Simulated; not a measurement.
**CsLiAgBiF6: complex band structure**

Wanted: the relaxed cell of CsLiAgBiF6, its band edges and its decay constants. It is built by putting Li for part of the Cs in the Cs2AgBiF6 structure of space group Fm-3m, with the volume rescaled by atomic radii. The parent structure comes from the Materials Project.

Program: an electronic-structure code. Level of theory: r2SCAN DFT, plane waves, PAW files, in the first sound run; inputs show where later runs differ. Results are calculated unless marked as measured.

The structure was built from a prototype and need not be the compound's stable phase.

## Step 1: Starting point

It takes space group F-43m (No. 216, cubic). The conventional cell has a = 8.669 Å, b = 8.669 Å, c = 8.669 Å, α = 90.00°, β = 90.00°, γ = 90.00°. Nearest to Li lie 12 F at 3.07 Å. Nearest to Cs lie 12 F at 3.07 Å. Ag has 6 F at 2.24 Å nearest. Nearest to Bi lie 6 F at 2.09 Å. Nearest to F lie 1 Bi at 2.09 Å and 1 Ag at 2.24 Å and 2 Cs at 3.07 Å and 2 Li at 3.07 Å. It derives from Cs2AgBiF6. Li for part of the Cs in the Cs2AgBiF6 structure of space group Fm-3m. Farther neighbours and most contacts between anions are not listed.

## Step 2: Relaxing the new crystal

The substituted atoms don't fit the parent's cell, so cell and atoms relax together. A small smearing keeps the run stable in case the gap closes on the way.

Contents of input.yaml:

```yaml
crystal:
  lattice:
    - [0.0, 4.3344864455, 4.3344864455]
    - [4.3344864455, 0.0, 4.3344864455]
    - [4.3344864455, 4.3344864455, 0.0]
  atoms:
    - { symbol: Li, position: [0.75, 0.75, 0.75] }
    - { symbol: Cs, position: [0.25, 0.25, 0.25] }
    - { symbol: Ag, position: [0.5, 0.5, 0.5] }
    - { symbol: Bi, position: [0.0, 0.0, 0.0] }
    - { symbol: F, position: [0.75872864, 0.24127136, 0.24127136] }
    - { symbol: F, position: [0.24127136, 0.24127136, 0.75872864] }
    - { symbol: F, position: [0.24127136, 0.75872864, 0.75872864] }
    - { symbol: F, position: [0.24127136, 0.75872864, 0.24127136] }
    - { symbol: F, position: [0.75872864, 0.24127136, 0.75872864] }
    - { symbol: F, position: [0.75872864, 0.75872864, 0.24127136] }
kpoints:
  mp_grid: { grid: [4, 4, 4] }
scf:
  occupations: { method: gaussian, width: 0.03 }
hamiltonian:
  xc: r2scan
output:
  forces: true
  stress: true
relax:
  f_tol: 0.02
  max_steps: 60
  cell: {}
```

Started as:

```
> dft run input.yaml --threads 2 --pin off --max-ram 4096MiB --backend cpu --events-out ev --progress --plain --runs-dir out
```

Numbers of over 12 decimals in the logs are rounded to 6 here.

The log of the run:

```text
Engine: dft, x86_64-unknown-linux-gnu
Pseudopotentials: kind: paw
Pseudopotential: Li, paw, valence charge 3, recommended cutoff 500 eV (meta_gga), Li.paw
Pseudopotential: Cs, paw, valence charge 9, recommended cutoff 500 eV (meta_gga), Cs.paw
Pseudopotential: Ag, paw, valence charge 19, recommended cutoff 500 eV (meta_gga), Ag.paw
Pseudopotential: Bi, paw, valence charge 15, recommended cutoff 500 eV (meta_gga), Bi.paw
Pseudopotential: F, paw, valence charge 7, recommended cutoff 500 eV (meta_gga), F.paw
Functional definition: r2SCAN
  parameter k0 = 0.174
  parameter k1 = 0.065
  parameter a1 = 4.9479
  exchange = r2scan_x(k0 = k0, k1 = k1, a1 = a1)
  correlation = r2scan_c
Crystal: 10 atoms, lattice volume = 162.871 Å³
Basis set: ecut = 500 eV, 4111 PW (Γ), exchange–correlation on 180×180×180 points (64 copies of the dense FFT grid, shifted against one another)
Bands: 54, of which v1, the nominal top of the filled ones, is band 44 counted from 1 (43 counted from 0)
Symmetry: 24 space group operations
Space group: F-43m (ITA 216), of the structure as read, at distance tolerance 5.5e-5 Å
k-points: 8 of 64 (time reversal used)
Non-local potential: Li, projectors of the file, l = 0: 3, l = 1: 2, l = 2: 1
Non-local potential: Cs, projectors of the file, l = 0: 3, l = 1: 2, l = 2: 2, l = 3: 2
Non-local potential: Ag, projectors of the file, l = 0: 3, l = 1: 2, l = 2: 2, l = 3: 1
Non-local potential: Bi, projectors of the file, l = 0: 2, l = 1: 2, l = 2: 2, l = 3: 2
Non-local potential: F, projectors of the file, l = 0: 2, l = 1: 2, l = 2: 1
PAW form: soft (Blöchl's): semilocal exchange-correlation on the pseudo side does not see the compensation charge
PAW frozen core: Cs, regenerated for the run's functional (the file was generated under x = pbe(κ = 0.804, μ = 0.219515), c = pbe(β = 0.066725))
PAW frozen core: Ag, regenerated for the run's functional (the file was generated under x = pbe(κ = 0.804, μ = 0.219515), c = pbe(β = 0.066725))
PAW frozen core: Bi, regenerated for the run's functional (the file was generated under x = pbe(κ = 0.804, μ = 0.219515), c = pbe(β = 0.066725))
PAW frozen core: F, regenerated for the run's functional (the file was generated under x = pbe(κ = 0.804, μ = 0.219515), c = pbe(β = 0.066725))
PAW one-centre angular grid: Li, 302 points (default); XC on 327 of its mesh's 2665 points in the sphere
PAW one-centre angular grid: Cs, 302 points (default); XC on 160 Gauss nodes
PAW one-centre angular grid: Ag, 590 points (default); XC on 160 Gauss nodes
PAW one-centre angular grid: Bi, 590 points (default); XC on 160 Gauss nodes
PAW one-centre angular grid: F, 302 points (default); XC on 160 Gauss nodes
Initial density: superposition of atomic densities (neutral atoms: chi_scale 0, normalization atom), corrected by the library's trained network
Initial wavefunctions: pseudopotential atomic-orbital guess
Functional: x = r2scan, c = r2scan; τ floored in thin density (d = 2e-4 eV/Å³)
SCF iter   1: F=—  HF=-30767.869664 eV  |F-HF|=—  |Δ(HF+E_count)|=         —  Δρ=9.28e-3  dr2=1.46e-1  dr2_τ=2.38e-1  ethr=1.77e-3  ⟨swp⟩=6.5  Hψ=1743  notcnv=0  defer=3
preconditioner: auto → Resta (q_TF=auto, 2.462 Å⁻¹)  ε∞=3.2  [insulator: Δε(μ)=2.342 eV  Ē_g=17.153 eV  σ=0.030 eV  W_gap=1.00  n_scr=50 (ndim 8)  ℏωp=25.7 eV  f_vac=0.165  D(μ)=0.00/eV (n_scr^D=0)  ε∞_Penn≈3.2]
SCF iter   2: F=—  HF=-30768.029103 eV  |F-HF|=—  |Δ(HF+E_count)|=   1.59e-1  Δρ=4.16e-3  dr2=1.92e-2  dr2_τ=2.88e-3  ethr=1.66e-4  ⟨swp⟩=3.0  Hψ=871  notcnv=0  defer=44
SCF iter   3: F=—  HF=-30768.026171 eV  |F-HF|=—  |Δ(HF+E_count)|=   2.93e-3  Δρ=1.46e-3  dr2=2.87e-3  dr2_τ=2.78e-4  ethr=2.19e-5  ⟨swp⟩=2.5  Hψ=630  notcnv=0  defer=20
automatic band count: iteration 3 solves 51 bands in place of 54: the levels show a gap, and the empty bands left out lie too high to hold charge; the band table lists the bands solved (type scf.n_extra_bands for more)
SCF iter   4: F=—  HF=-30768.025515 eV  |F-HF|=—  |Δ(HF+E_count)|=   6.55e-4  Δρ=2.97e-4  dr2=1.21e-4  dr2_τ=1.12e-5  ethr=3.26e-6  ⟨swp⟩=2.1  Hψ=639  notcnv=0  defer=20
SCF iter   5: F=—  HF=-30768.025542 eV  |F-HF|=—  |Δ(HF+E_count)|=   2.69e-5  Δρ=1.45e-4  dr2=2.46e-5  dr2_τ=2.00e-6  ethr=1.38e-7  ⟨swp⟩=2.0  Hψ=675  notcnv=0  defer=20
SCF iter   6: F=—  HF=-30768.025394 eV  |F-HF|=—  |Δ(HF+E_count)|=   1.48e-4  Δρ=3.73e-5  dr2=1.77e-6  dr2_τ=1.90e-7  ethr=2.79e-8  ⟨swp⟩=2.1  Hψ=739  notcnv=0  defer=20
SCF iter   7: F=—  HF=-30768.025394 eV  |F-HF|=—  |Δ(HF+E_count)|=   8.87e-8  Δρ=8.92e-6  dr2=1.31e-7  dr2_τ=9.59e-9  ethr=2.01e-9  ⟨swp⟩=2.0  Hψ=739  notcnv=0  defer=20
SCF iter   8: F=-30768.025394 eV  HF=-30768.025394 eV  |F-HF|=2.04e-9  |Δ(HF+E_count)|=   5.65e-8  Δρ=1.70e-6  dr2=5.29e-9  dr2_τ=4.49e-10  ethr=1.14e-10  ⟨swp⟩=4.6  Hψ=1402  notcnv=0
SCF 1 converged in 8 iterations: F = -30768.025394 eV  dr2 = 5.29e-9
  greatest PAW one-centre occupation: 1.004 electrons in one spin orbital (limit 2), on the Ag atom at site 2 (counted from 0), in its partial waves of l = 1
relax step   1: F+E_penalty+E_count = -30768.02539418 eV  Δ(F+E_penalty+E_count) = +0.000e0 eV  max|allowed force component| = 1.733e0 eV/Å  Δτ_max = 0.0000 Å  P = +17.664 GPa  Ω = 162.871 Å³  (8 SCF iters, dr2 threshold 1.00e-7 eV, accepted)
Crystal: 10 atoms, lattice volume = 187.961 Å³
Basis set: ecut = 500 eV, 4693 PW (Γ), exchange–correlation on 180×180×180 points (64 copies of the dense FFT grid, shifted against one another)
Initial density: handed on by an earlier stage of this run
Initial wavefunctions: those handed on with the density
iter 1 solved again at ethr=6.47e-4 eV; its pass at ethr=3.10e-3 eV (dr2=5.70e-1 eV) is discarded
SCF iter   1: F=—  HF=-30767.450398 eV  |F-HF|=—  |Δ(HF+E_count)|=         —  Δρ=1.47e-2  dr2=5.66e-1  dr2_τ=2.47e0  ethr=6.47e-4  ⟨swp⟩=1.5  Hψ=2292  notcnv=0
automatic band count: iteration 1 solves 51 bands in place of 54: the levels show a gap, and the empty bands left out lie too high to hold charge; the band table lists the bands solved (type scf.n_extra_bands for more)
preconditioner: auto → Resta (q_TF=auto, 2.404 Å⁻¹)  ε∞=3.5  [insulator: Δε(μ)=1.621 eV  Ē_g=15.084 eV  σ=0.030 eV  W_gap=1.00  n_scr=58 (ndim 8)  ℏωp=23.9 eV  f_vac=0.210  D(μ)=0.00/eV (n_scr^D=0)  ε∞_Penn≈3.5]
SCF iter   2: F=—  HF=-30769.632744 eV  |F-HF|=—  |Δ(HF+E_count)|=    2.18e0  Δρ=1.09e-2  dr2=1.39e-1  dr2_τ=1.61e-2  ethr=6.43e-4  ⟨swp⟩=3.9  Hψ=854  notcnv=0
SCF iter   3: F=—  HF=-30769.599226 eV  |F-HF|=—  |Δ(HF+E_count)|=   3.35e-2  Δρ=3.72e-3  dr2=2.89e-2  dr2_τ=2.17e-3  ethr=1.58e-4  ⟨swp⟩=2.4  Hψ=659  notcnv=0  defer=20
[...]
SCF iter   3: F=—  HF=-30769.682480 eV  |F-HF|=—  |Δ(HF+E_count)|=   9.45e-4  Δρ=1.09e-3  dr2=1.42e-3  dr2_τ=1.59e-4  ethr=7.01e-6  ⟨swp⟩=2.0  Hψ=601  notcnv=0  defer=6
SCF iter   4: F=—  HF=-30769.682343 eV  |F-HF|=—  |Δ(HF+E_count)|=   1.37e-4  Δρ=3.38e-4  dr2=2.58e-4  dr2_τ=1.57e-5  ethr=1.61e-6  ⟨swp⟩=2.9  Hψ=751  notcnv=0  defer=6
SCF iter   5: F=—  HF=-30769.682131 eV  |F-HF|=—  |Δ(HF+E_count)|=   2.12e-4  Δρ=9.59e-5  dr2=3.08e-5  dr2_τ=8.80e-7  ethr=2.93e-7  ⟨swp⟩=2.0  Hψ=596  notcnv=0  defer=6
SCF iter   6: F=—  HF=-30769.682134 eV  |F-HF|=—  |Δ(HF+E_count)|=   3.26e-6  Δρ=3.49e-5  dr2=3.61e-6  dr2_τ=1.28e-7  ethr=3.50e-8  ⟨swp⟩=2.0  Hψ=568  notcnv=0  defer=6
SCF iter   7: F=-30769.682134 eV  HF=-30769.682134 eV  |F-HF|=4.78e-8  |Δ(HF+E_count)|=   1.19e-7  Δρ=9.15e-6  dr2=3.36e-7  dr2_τ=9.06e-9  ethr=1.14e-9  ⟨swp⟩=4.6  Hψ=1512  notcnv=0
SCF 3 converged in 7 iterations: F = -30769.682134 eV  dr2 = 3.36e-7
relax step   3: F+E_penalty+E_count = -30769.68213401 eV  Δ(F+E_penalty+E_count) = -9.058e-2 eV  max|allowed force component| = 1.055e-1 eV/Å  Δτ_max = 0.0214 Å  P = +0.742 GPa  Ω = 194.896 Å³  energy of the carried Pulay correction = -1.709e-2 eV  (7 SCF iters, dr2 threshold 1.00e-6 eV, accepted)
[...]
relax step   4: F+E_penalty+E_count = -30769.69332592 eV  Δ(F+E_penalty+E_count) = -1.119e-2 eV  max|allowed force component| = 1.515e-2 eV/Å  Δτ_max = 0.0110 Å  P = +0.087 GPa  Ω = 198.243 Å³  energy of the carried Pulay correction = -1.861e-2 eV  (6 SCF iters, dr2 threshold 1.00e-6 eV, accepted)
[...]
relax step   5: F+E_penalty+E_count = -30769.69332868 eV  Δ(F+E_penalty+E_count) = -2.759e-6 eV  max|allowed force component| = 1.575e-4 eV/Å  Δτ_max = 0.0018 Å  P = +0.002 GPa  Ω = 198.738 Å³  energy of the carried Pulay correction = -1.883e-2 eV  (6 SCF iters, dr2 threshold 1.90e-8 eV, accepted)
Basis set: ecut = 500 eV, 5029 PW (Γ), exchange–correlation on 192×192×192 points (64 copies of the dense FFT grid, shifted against one another)
Initial wavefunctions: pseudopotential atomic-orbital guess (no wavefunctions were taken with the density)
iter 1 solved again at ethr=2.35e-7 eV; its pass at ethr=3.10e-3 eV (dr2=2.07e-4 eV) is discarded
SCF iter   1: F=—  HF=-30769.695591 eV  |F-HF|=—  |Δ(HF+E_count)|=         —  Δρ=7.03e-4  dr2=5.97e-5  dr2_τ=2.11e-4  ethr=2.35e-7  ⟨swp⟩=3.2  Hψ=2976  notcnv=0
preconditioner: auto → Resta (q_TF=auto, 2.382 Å⁻¹)  ε∞=3.1  [insulator: Δε(μ)=2.695 eV  Ē_g=16.032 eV  σ=0.030 eV  W_gap=1.00  n_scr=58 (ndim 8)  ℏωp=23.3 eV  f_vac=0.213  D(μ)=0.00/eV (n_scr^D=0)  ε∞_Penn≈3.1]
SCF iter   2: F=—  HF=-30769.706633 eV  |F-HF|=—  |Δ(HF+E_count)|=   1.10e-2  Δρ=3.59e-4  dr2=1.43e-5  dr2_τ=1.55e-4  ethr=6.79e-8  ⟨swp⟩=2.5  Hψ=840  notcnv=0
SCF iter   3: F=—  HF=-30769.707172 eV  |F-HF|=—  |Δ(HF+E_count)|=   5.39e-4  Δρ=8.41e-5  dr2=3.72e-6  dr2_τ=5.54e-6  ethr=1.63e-8  ⟨swp⟩=2.0  Hψ=826  notcnv=0
SCF iter   4: F=—  HF=-30769.707049 eV  |F-HF|=—  |Δ(HF+E_count)|=   1.23e-4  Δρ=1.84e-5  dr2=2.03e-7  dr2_τ=3.22e-7  ethr=4.23e-9  ⟨swp⟩=2.0  Hψ=736  notcnv=0
SCF iter   5: F=—  HF=-30769.707050 eV  |F-HF|=—  |Δ(HF+E_count)|=   8.97e-7  Δρ=3.30e-6  dr2=6.27e-8  dr2_τ=1.87e-9  ethr=2.30e-10  ⟨swp⟩=2.0  Hψ=752  notcnv=0
SCF iter   6: F=—  HF=-30769.707050 eV  |F-HF|=—  |Δ(HF+E_count)|=   1.66e-8  Δρ=1.54e-6  dr2=1.11e-8  dr2_τ=3.70e-10  ethr=7.12e-11  ⟨swp⟩=2.0  Hψ=523  notcnv=0
SCF iter   7: F=—  HF=-30769.707050 eV  |F-HF|=—  |Δ(HF+E_count)|=   5.12e-9  Δρ=5.51e-7  dr2=5.60e-10  dr2_τ=5.07e-11  ethr=1.26e-11  ⟨swp⟩=2.0  Hψ=705  notcnv=0
SCF iter   8: F=—  HF=-30769.707050 eV  |F-HF|=—  |Δ(HF+E_count)|=  4.00e-11  Δρ=2.10e-7  dr2=1.26e-10  dr2_τ=5.90e-12  ethr=1.00e-12  ⟨swp⟩=5.0  Hψ=1506  notcnv=0
SCF iter   9: F=-30769.707050 eV  HF=-30769.707050 eV  |F-HF|=7.28e-12  |Δ(HF+E_count)|=  2.55e-11  Δρ=5.85e-8  dr2=1.02e-11  dr2_τ=4.48e-13  ethr=1.00e-12  ⟨swp⟩=4.0  Hψ=1375  notcnv=0
SCF 6 converged in 9 iterations: F = -30769.707050 eV  dr2 = 1.02e-11
relax step   6: F+E_penalty+E_count = -30769.70705018 eV  Δ(F+E_penalty+E_count) = -1.372e-2 eV  max|allowed force component| = 9.379e-4 eV/Å  Δτ_max = 0.0000 Å  P = +0.012 GPa  Ω = 198.738 Å³  stress off target by 1.18e-2 GPa  SCF on the basis re-selected at this cell (its energy is not comparable with the rows above)  (9 SCF iters)
basis re-selected at this cell: Δ(F+E_penalty+E_count) = -1.372e-2 eV, ΔP = +0.010 GPa vs the last step (what re-selecting the basis moved, of the pressure what is left beyond the Pulay correction that the steps carried, after the strain that the cell walked since its last selection, with what the two solves' SCF thresholds leave and, on support functions, any second-order correction that the steps lacked; it is no measure of the basis error at this ecutwfc). The dense FFT grid was sized anew with the basis: this SCF ran on 48×48×48 points, the steps before it on 45×45×45, so part of this shift can come from that change (see relax.cell in the input reference). [rest of the remark cut]
SCF converged after 9 iterations
Free energy (F): -30769.707050 eV
Harris-Foulkes:  -30769.707050 eV  (|F-HF|=7.28e-12)
Internal energy: -30769.707050 eV  (E = F + TS)
E sigma→0 (E₀):  -30769.707050 eV
Fermi energy:    6.013785 eV
--- Per-component energies (eV) ---
  E_band       = -1006.959553
  E_kinetic    = 2239.828452
  E_local      = -10479.175519  (includes V_loc(G=0)·N_el)
  E_nonlocal   = 1086.227604
  E_hartree    = 4253.389092
  E_xc         = -968.246090
  E_vxc        = -1270.603050  (∫ρ·V_xc dr)
  E_paw        = -20946.691931  (= ΣΔE_a)
  E_vpaw       = -1179.613980  (= ΣTr[D̂ρ^β])
  E_aug_tail   = 0.005843  (compensation charges beyond the density's cutoff)
  E_vtau       = 89.592672  (kinetic-family band-sum trace: ∫τ·v_τ [+ j·A + Jᵃ·Aᵃ] dr)
  E_ewald      = -5955.272269
  E_core_change = 0.227767  (= ΣΔE_core)
  E_smearing   = -0.000000  (= −TS)
  E_closure    = 0.000000  (closes the sum)
  Σ components = -30769.707050   (vs F -30769.707050, Δ=0.00e0)
--- Forces (eV/Å), atoms counted from 1 ---
  atom   1  Li     0.00000000    -0.00000000    -0.00000000
  atom   2  Cs    -0.00000000     0.00000000     0.00000000
  atom   3  Ag     0.00000000    -0.00000000    -0.00000000
  atom   4  Bi    -0.00000000     0.00000000     0.00000000
  atom   5  F      0.00093785    -0.00000000     0.00000000
  atom   6  F      0.00000000     0.00000000     0.00093785
  atom   7  F     -0.00093785    -0.00000000    -0.00000000
  atom   8  F     -0.00000000     0.00093785    -0.00000000
  atom   9  F     -0.00000000    -0.00093785     0.00000000
  atom  10  F     -0.00000000    -0.00000000    -0.00093785
  max |Σ_I F_I| component: 3.65e-18 eV/Å
--- Stress (GPa, compression-positive) ---
        0.011841      -0.000000      -0.000000
       -0.000000       0.011841       0.000000
       -0.000000      -0.000000       0.011841
  P = ⅓ Tr σ = 0.0118 GPa (0.118 kbar)
--- Relaxed structure (5 steps of the walk, 5 accepted, 1 SCFs on fresh bases) ---
  F+E_penalty+E_count = -30769.70705018 eV   max|allowed force component| = 9.379e-4 eV/Å   (the final SCF, on the basis selected at the relaxed cell)
  cell:  # Å, volume = 198.7380 Å³
    - [0, 4.631805, 4.631805]
    - [4.631805, 0, 4.631805]
    - [4.631805, 4.631805, 0]
  atoms:
    - { symbol: Li, position: [0.750000, 0.750000, 0.750000] }
    - { symbol: Cs, position: [0.25, 0.25, 0.25] }
    - { symbol: Ag, position: [0.5, 0.5, 0.5] }
    - { symbol: Bi, position: [0, -3.4018215839874735e-19, 1.800964367993309e-19] }
    - { symbol: F, position: [0.757696, 0.242304, 0.242304] }
    - { symbol: F, position: [0.242304, 0.242304, 0.757696] }
    - { symbol: F, position: [0.242304, 0.757696, 0.757696] }
    - { symbol: F, position: [0.242304, 0.757696, 0.242304] }
    - { symbol: F, position: [0.757696, 0.242304, 0.757696] }
    - { symbol: F, position: [0.757696, 0.757696, 0.242304] }
```

Elapsed: 15 s, on 2 threads of AMD EPYC 9R45, shared host; peak memory 1 GiB; 28 s of CPU time.

Step by step:

| step | energy less that of the first step (eV) | largest force component (eV/Å) | pressure (GPa) | volume (Å³) |
| --- | --- | --- | --- | --- |
| 1 | 0.0000 | 1.7330 | 17.66 | 162.87 |
| 2 | -1.5662 | 0.2938 | 2.44 | 187.96 |
| 3 | -1.6567 | 0.1055 | 0.74 | 194.90 |
| 4 | -1.6679 | 0.0151 | 0.09 | 198.24 |
| 5 | -1.6679 | 0.0002 | 0.00 | 198.74 |
| 6* | -1.6817 | 0.0009 | 0.01 | 198.74 |

Relaxation steps marked * repeat the geometry before them on a plane-wave basis chosen anew for their cell, so energy and pressure can jump there.

The run keeps the 24 symmetry operations that it works with, so distortions that break them were not tested.

| conventional cell, symmetrised | before | after | change |
| --- | --- | --- | --- |
| a (Å) | 8.669 | 9.264 | +6.9 % |
| b (Å) | 8.669 | 9.264 | +6.9 % |
| c (Å) | 8.669 | 9.264 | +6.9 % |
| volume (Å³/atom) | 16.29 | 19.87 | +22.0 % |

This step gave:

```
free energy  : -30769.7071 eV
Fermi energy : 6.014 eV
pressure     : 0.01184 GPa
```

The largest force component on a free atom ends at 9.4e-4 eV/Å.

[end of part 1 of 3]

[Logs are printed without paths, hosts, clocks, repeated set-up lines and the standing remarks that a program may print on its own settings, such as how far it seeks lower states.]

[Hosts, paths, dates, database ids (printed as entryN), source tags and the programs' standing remarks are cut or masked in the printed files.]
